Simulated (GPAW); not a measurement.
# zinc-blende (ZnS)₁₋ₓ(ZnSe)ₓ at x = 1: the Zn K absorption edge, part 2 of 2

What does the Zn K edge look like in zinc-blende (ZnS)₁₋ₓ(ZnSe)ₓ at x = 1?

GPAW 26.7.0; X-ray absorption from dipole matrix elements to empty bands, plane-wave PAW LDA.

So far. Step 2 (The field without a hole): The mesh shows a gap of 1.04 eV. The excited electron is kept all the same, so that all members of the series, with or without a gap, are treated alike.

## (4) Spectrum with XCH, Zn atom 1

The holes are 8.0 Å apart. In GPAW the data set carries the hole's charge, so charge=0 means a charged cell and charge=-1 a neutral one. The excited electron is kept in the cell, where it fills the lowest empty states and screens the hole. After the field has converged, empty bands are computed with the density fixed and the dipole matrix elements are summed.

The absorber has 4 Se at 2.45 Å (tetrahedral).

xas.py reads:

```python
import numpy as np
from ase import Atoms
from ase.parallel import parprint, paropen
from gpaw import GPAW, PW, FermiDirac, Mixer, MixerDif, setup_paths
from gpaw.test import gen
setup_paths.insert(0, '.')
gen('Zn', name='fch1s', xcname='LDA', corehole=(1, 0, 1), write_xml=True)
from gpaw.mpi import world
world.barrier()

atoms = Atoms('ZnSeZnSeZnSeZnSeZnSeZnSeZnSeZnSe',
    cell=[[0, 5.668, 5.668],
     [5.668, 0, 5.668],
     [5.668, 5.668, 0]],
    scaled_positions=[[0, 0, 0],
     [0.125, 0.125, 0.125],
     [0, 0, 0.5],
     [0.125, 0.125, 0.625],
     [0, 0.5, 0],
     [0.125, 0.625, 0.125],
     [0, 0.5, 0.5],
     [0.125, 0.625, 0.625],
     [0.5, 0, 0],
     [0.625, 0.125, 0.125],
     [0.5, 0, 0.5],
     [0.625, 0.125, 0.625],
     [0.5, 0.5, 0],
     [0.625, 0.625, 0.125],
     [0.5, 0.5, 0.5],
     [0.625, 0.625, 0.625]],
    pbc=True)
atoms.calc = calc = GPAW(legacy_gpaw=True, mode=PW(400, force_complex_dtype=True), xc='LDA', setups={0: 'fch1s'},
    kpts={'size': (3, 3, 3), 'gamma': True}, occupations=FermiDirac(0.04),
    charge=-1, mixer=Mixer(0.1, 5, 50), maxiter=150,
    convergence={'density': 0.0001, 'eigenstates': 1e-6}, txt='scf.txt')
energy = atoms.get_potential_energy() + calc.get_reference_energy()
ef = calc.get_fermi_level()
out = dict(energy=energy, fermi=ef, forces=atoms.get_forces().tolist())
parprint(f'all-electron energy {energy:.4f} eV, Fermi level {ef:.4f} eV')
ev = np.array([[calc.get_eigenvalues(k, s) for k in range(len(calc.get_ibz_k_points()))] for s in range(calc.get_number_of_spins())])
out['homo'], out['lumo'], out['counts'] = ev[ev < ef].max(), ev[ev > ef].min(), sorted(set((ev < ef).sum((0, 2)).tolist()))
out['filled'] = (ev[:, 0] < ef).sum(1).tolist()

from ase.units import Ha
from gpaw.xas import dipole_matrix_elements
nb = int(calc.get_number_of_electrons() / 2) + 186
top, nb = nb, nb + 8 + nb // 12
nscf = calc.fixed_density(kpts={'size': (4, 4, 4), 'gamma': True}, nbands=nb,
    convergence={'bands': top, 'eigenstates': 5e-3}, maxiter=60, txt='nscf.txt')
cell = atoms.cell.array
ops = [cell.T @ U.T @ np.linalg.inv(cell.T) for U in nscf.wfs.kd.symmetry.op_scc]
filled = [72]  # bands filled in the ground state, by spin
E = np.arange(-6, 30, 0.1)
fwhm = np.interp(E, [4, 25], [1.67, 3.5])
Y, X, zero, highest = 0, 0, 1e9, 1e9
for spin in range(nscf.get_number_of_spins()):
    wfs = nscf.wfs
    mine = wfs.bd.get_slice()  # this rank's bands
    A = dipole_matrix_elements(wfs.setups[0])
    eps = np.zeros((wfs.kd.nibzkpts, nb))
    d = np.zeros((3, A.shape[1], wfs.kd.nibzkpts, nb), complex)
    for kpt in wfs.kpt_u:
        if kpt.s == spin and 0 in kpt.P_ani:
            eps[kpt.k, mine] = kpt.eps_n * Ha
            d[:, :, kpt.k, mine] = (kpt.weight * wfs.nspins / 2) ** 0.5 * np.inner(A, kpt.P_ani[0])
    world.sum(eps)
    world.sum(d)
    T = np.einsum('amkn,bmkn->abkn', d, d.conj()).real
    T = sum(np.einsum('ai,ijkn,bj->abkn', R, T, R) for R in ops) / len(ops)
    empty = np.ones_like(eps, bool) & (np.arange(nb) >= filled[spin])
    zero, highest = min(zero, eps[empty].min()), min(highest, eps[:, top - 1].min())
    lines = [(eps, T, empty)] if spin == 0 else lines + [(eps, T, empty)]
for eps, T, empty in lines:
    f = np.einsum('aakn->akn', T).reshape(3, -1)
    x = eps.ravel() - zero
    w = np.interp(x, E, fwhm) / 2.35482
    g = np.exp(-0.5 * ((E[:, None] - x) / w) ** 2) / (w * (2 * np.pi) ** 0.5)
    Y = Y + (f * empty.ravel()) @ g.T
    X = X + (f * ~empty.ravel()) @ g.T
out.update(E=E.round(2).tolist(), xas=Y.tolist(), xes=X.tolist(), zero=zero, valid=highest - zero, nk=len(eps), nb=nb)
for i in range(0, len(E), 10):
    parprint(f'{E[i]:7.2f}', *(f'{v:10.3e}' for v in Y[:, i]))
import json
with paropen('out.json', 'w') as f:
    json.dump(out, f)
```

Run with:

```
$ OMP_NUM_THREADS=1 mpirun -n 4 gpaw python xas.py
```

Numbers of over 12 decimals in the logs are rounded to 6 here.

The log of the run:

```text
Input parameters:
  charge: -1
  convergence: {density: 0.0001,
                eigenstates: 1e-06}
  kpts: {gamma: True,
         size: (3, 3, 3)}
  maxiter: 150
  mixer: {backend: pulay,
          beta: 0.1,
          method: separate,
          nmaxold: 5,
          weight: 50}
  mode: {ecut: 400.0,
         force_complex_dtype: True,
         name: pw}
  occupations: {fixmagmom: False,
                name: fermi-dirac,
                width: 0.04}
  setups: {0: fch1s}

Initialize ...

[... PAW data sets ...]

Reference energy: -908760.928612  # eV

Spin-paired calculation

[... convergence settings ...]
Symmetries present (total): 24
  [... symmetry matrices ...]

27 k-points: 3 x 3 x 3 Monkhorst-Pack grid
4 k-points in the irreducible part of the Brillouin zone
       k-points in crystal coordinates                weights
   0:     0.00000000    0.00000000    0.00000000          1/27
   1:     0.33333333    0.33333333   -0.33333333         12/27
   2:     0.33333333    0.33333333    0.00000000          6/27
   3:     0.33333333    0.33333333    0.33333333          8/27

Wave functions: Plane wave expansion
  Cutoff energy: 400.000 eV
  Number of coefficients (min, max): 6605, 6616
  Pulay-stress correction: 0.000000 eV/Ang^3 (de/decut=0.000000)
  Using FFTW library
  Wavefunction extrapolation:
    Improved wavefunction reuse through dual PAW basis

Occupation numbers: Fermi-Dirac:
  width: 0.0400  # eV

Eigensolver
   Davidson(niter=2)

Densities:
  Coarse grid: 40*40*40 grid
  Fine grid: 80*80*80 grid
  Total Charge: 0.000000

Density mixing:
  Method: separate
  Backend: pulay
  Linear mixing parameter: 0.1
  old densities: 5
  Width of damping distribution: 1.1
  Damping of long wavelength oscillations: 50

[... Hamiltonian set-up ...]
Number of atoms: 16
Number of atomic orbitals: 104
Number of bands in calculation: 91
Number of valence electrons: 145
Bands to converge: occupied

... initialized

Initializing position-dependent things.

Density initialized from atomic densities
Creating initial wave functions:
  91 bands from LCAO basis set

                             Se

                    Se   Zn
                      Se
                Zn
             Se            Se
                  Zn
                  Se
         Zn            Zn
                    Se
              Zn
           Se   Zn

       Zn

Atomic positions and initial magnetic moments

Positions:
   0 Zn     0.000000    0.000000    0.000000    ( 0.0000,  0.0000,  0.0000)
   1 Se     1.417000    1.417000    1.417000    ( 0.0000,  0.0000,  0.0000)
   2 Zn     2.834000    2.834000    0.000000    ( 0.0000,  0.0000,  0.0000)
   3 Se     4.251000    4.251000    1.417000    ( 0.0000,  0.0000,  0.0000)
   4 Zn     2.834000    0.000000    2.834000    ( 0.0000,  0.0000,  0.0000)
   5 Se     4.251000    1.417000    4.251000    ( 0.0000,  0.0000,  0.0000)
   6 Zn     5.668000    2.834000    2.834000    ( 0.0000,  0.0000,  0.0000)
[...]
13 Se     4.251000    4.251000    7.085000    ( 0.0000,  0.0000,  0.0000)
  14 Zn     5.668000    5.668000    5.668000    ( 0.0000,  0.0000,  0.0000)
  15 Se     7.085000    7.085000    7.085000    ( 0.0000,  0.0000,  0.0000)

Unit cell:
           periodic     x           y           z      points  spacing
  1. axis:    yes    0.000000    5.668000    5.668000    40     0.1636
  2. axis:    yes    5.668000    0.000000    5.668000    40     0.1636
  3. axis:    yes    5.668000    5.668000    0.000000    40     0.1636

  Lengths:   8.015762   8.015762   8.015762
  Angles:   60.000000  60.000000  60.000000

Effective grid spacing dv^(1/3) = 0.1785

iter:   1   -69.314229
iter:   2   -67.837870   -0.35  -1.23
iter:   3   -65.854739   -1.11  -1.31
iter:   4   -65.831596   -2.00  -1.55
iter:   5   -65.754766   -1.80  -1.59
iter:   6   -65.718224   -2.75  -2.25
iter:   7   -65.703020c  -3.07  -2.32
iter:   8   -65.700682c  -3.66  -2.80
iter:   9   -65.698892c  -3.88  -2.94
iter:  10   -65.698698c  -5.19  -3.40
iter:  11   -65.698673c  -5.33  -3.51
iter:  12   -65.698673c  -5.57  -3.47
iter:  13   -65.698644c  -5.94  -3.73
iter:  14   -65.698618c  -6.46c -3.70
iter:  15   -65.698618c  -6.55c -4.02c

Converged after 15 iterations.

Dipole moment: (-29.020945, -29.020945, -29.020945) |e|*Ang

Energy contributions relative to reference atoms: (reference = -908760.928612)

Kinetic:       +105.506172
Potential:      -92.166750
External:        +0.000000
XC:             -78.519467
Entropy (-ST):   -0.012688
Local:           -0.512230
SIC:             +0.000000
--------------------------
Free energy:    -65.704962
Extrapolated:   -65.698618

Showing only first 2 kpts
 Kpt  Band  Eigenvalues  Occupancy
  0    70      3.56041    2.00000
  0    71      3.56041    2.00000
  0    72      4.28799    2.00000
  0    73      5.38474    2.00000

  1    70      2.42248    2.00000
  1    71      3.17713    2.00000
  1    72      6.31041    0.00028
[...]
Fermi level: 5.95576

No gap
No difference between direct/indirect transitions

Forces in eV/Ang:
  0 Zn    0.00000   -0.00000   -0.00000
  1 Se    0.20826    0.20826    0.20826
  2 Zn   -0.00000    0.00000   -0.16482
  3 Se   -0.20826   -0.20826    0.20826
  4 Zn    0.00000   -0.16482   -0.00000
  5 Se   -0.20826    0.20826   -0.20826
  6 Zn    0.16482    0.00000   -0.00000
[...]
13 Se    0.01017    0.01017   -0.01017
 14 Zn    0.00000   -0.00000   -0.00000
 15 Se   -0.01017   -0.01017   -0.01017
Scalar-relativistic atomic LDA calculation for Zn (Zinc, Z=30)
Core hole in 1s state (1s occupation: 1.0)
600 radial gridpoints.
|------------------------------------------------|
|------------------------------------------------|
[... the atom generator's iteration count ...]

Energy contributions:
-------------------------
Kinetic:    +1455.313461
XC:           -60.592874
Potential:  -2831.921453
-------------------------
Total:      -1437.200866

state      eigenvalue         ekin         rmax
-----------------------------------------------
1s^1.0 :  -362.370562   457.247084        0.033
2s^2.0 :   -45.586324    89.692358        0.186
2p^6.0 :   -40.551796    88.902557        0.147
3s^2.0 :    -5.578362    20.178333        0.572
3p^6.0 :    -3.921210    18.278078        0.568
3d^10.0:    -1.035193    13.091422        0.530
4s^2.0 :    -0.603317     2.163486        1.866
4p^0.0 :    -0.343743     1.345124        2.300
-----------------------------------------------
(units: Bohr and Hartree)

Generating PAW setup
Kinetic energy of the core from tauc = 1332.765430293097
Cutoffs:
rc(s)=2.430
rc(p)=2.400
rc(d)=2.230
rc(vbar)=2.260
rc(comp)=2.200
rc(nct)=2.430

Kinetic energy of the core states: 1320.072273
Charge: 1.0
Core electrons: 17.0
Valence electrons: 12.0
Pseudo-core charge: 0.063801
Shape function alpha=2.066
Pseudo-electron charge 3.436182
state    eigenvalue         norm
--------------------------------
4s(2) :    -0.603317     1.206269
*s    :     0.396683
4p(0) :    -0.343743     1.021921
*p    :     0.656257
3d(10):    -1.035193     0.095984
*d    :    -0.035193
--------------------------------

Diagonalizing with gridspacing h=0.050

state   all-electron     PAW
-------------------------------
4s:      -0.603317    -0.603615
4p:      -0.343743    -0.343956
3d:      -1.035193    -1.035651
*f:                   -0.018332
-------------------------------
all-electron energy -908826.6272 eV, Fermi level 5.9558 eV
[...]
27.00  1.511e-07  1.511e-07  1.511e-07
  28.00  1.521e-07  1.521e-07  1.521e-07
  29.00  1.515e-07  1.515e-07  1.515e-07
```

Elapsed: 88 s, on 4 MPI ranks of Intel Xeon at 2.60GHz (Ice Lake), shared host; peak memory 0.54 GiB.

The Zn K spectrum, Zn atom 1, excited-electron core hole (neutral cell) (energy from the bottom of the conduction band, which holds the excited electron; intensity scaled to a mean of 1 over the first 20 eV):

```
E (eV)  intensity
  -2.0       0.00
  -1.5       0.00
  -1.0       0.00
  -0.5       0.00
   0.0       0.02
   0.5       0.06
   1.0       0.15
   1.5       0.33
   2.0       0.57
   2.5       0.85
   3.0       1.06
   3.5       1.22
   4.0       1.48
   4.5       1.83
   5.0       2.07
   5.5       1.98
   6.0       1.64
   6.5       1.26
   7.0       1.02
   7.5       0.95
   8.0       0.98
   8.5       1.02
   9.0       1.02
   9.5       0.96
  10.0       0.89
  10.5       0.88
  11.0       0.94
  11.5       1.07
  12.0       1.20
  12.5       1.28
  13.0       1.28
  13.5       1.21
  14.0       1.11
  14.5       1.00
  15.0       0.90
  15.5       0.82
  16.0       0.76
  16.5       0.74
  17.0       0.76
  17.5       0.80
  18.0       0.83
  18.5       0.84
  19.0       0.82
  19.5       0.78
  20.0       0.74
  20.5       0.72
  21.0       0.73
  21.5       0.77
  22.0       0.80
  22.5       0.82
  23.0       0.83
  23.5       0.83
  24.0       0.83
  24.5       0.83
  25.0       0.84
  25.5       0.85
  26.0       0.87
  26.5       0.88
  27.0       0.89
  27.5       0.89
  28.0       0.89
  28.5       0.89
  29.0       0.89
```

Main maxima below 28 eV (height): 5.2 eV (2.08), 8.8 eV (1.03), 12.8 eV (1.29) and 18.4 eV (0.85). A K edge sees empty p states on the absorber.

The total-energy difference is 9673.07 eV. One term is added: -30.82 eV, since the hole is spin-paired here and a spin-polarised one costs that much less in the free atom (computed apart). The photon energy is then 9642.25 eV. The tabulated edge of the element is 9659 eV. The functional leaves an error in such absolute values: in the free atom LDA prices this hole 19.1 eV below PBE (computed apart), and PBE is itself good to a few eV.

## (5) Summary of results

```json
{
 "absorber and edge": "Zn K, atom 1 of the ground-state input (counted from 1)",
 "surroundings": "4 Se at 2.45 Å (tetrahedral)",
 "highest intensity below 24 eV": "5.2 eV above the zero, height 2.08",
 "photon energy of the zero, with the added terms": "9642.2 eV (raw 9673.1 eV; LDA puts this hole about 19 eV below PBE, itself good to a few eV)"
}
```

In words: The Zn K edge of atom 1, with 4 Se at 2.45 Å (tetrahedral), has its highest intensity of the first 24 eV at 5.2 eV above the zero, near 9647 eV in photon energy (LDA puts this hole about 19 eV below PBE, itself good to a few eV), 2.1 times the mean level of the first 20 eV (Gaussian full width 1.67 eV up to 4 eV, rising linearly to 3.5 eV at 25 eV). The script folds with a Gaussian, whereas the core hole's own line is a Lorentzian, so the onset is too steep and the first peak too high. Lifetime broadening is put in by hand, and intensities beyond about 20 eV depend on it and on the partial waves.

[Banner, clock and machine lines of the logs are left out without a mark of their own.]

[Logs are printed without paths, hosts, clocks, repeated set-up lines and the standing remarks that a program may print on its own settings, such as how far it seeks lower states.]

[Hosts, paths, dates, database ids (printed as entryN), source tags and the programs' standing remarks are cut or masked in the printed files.]

[Lists of maxima count a maximum above −3 eV only where it reaches 4 % of the highest in the window and stands out from its surroundings by 2 % of it (1.5 % where it reaches 55 %); shoulders and weaker maxima are passed over, and of the rest the first, up to two pre-edge ones and the few strongest are named.]
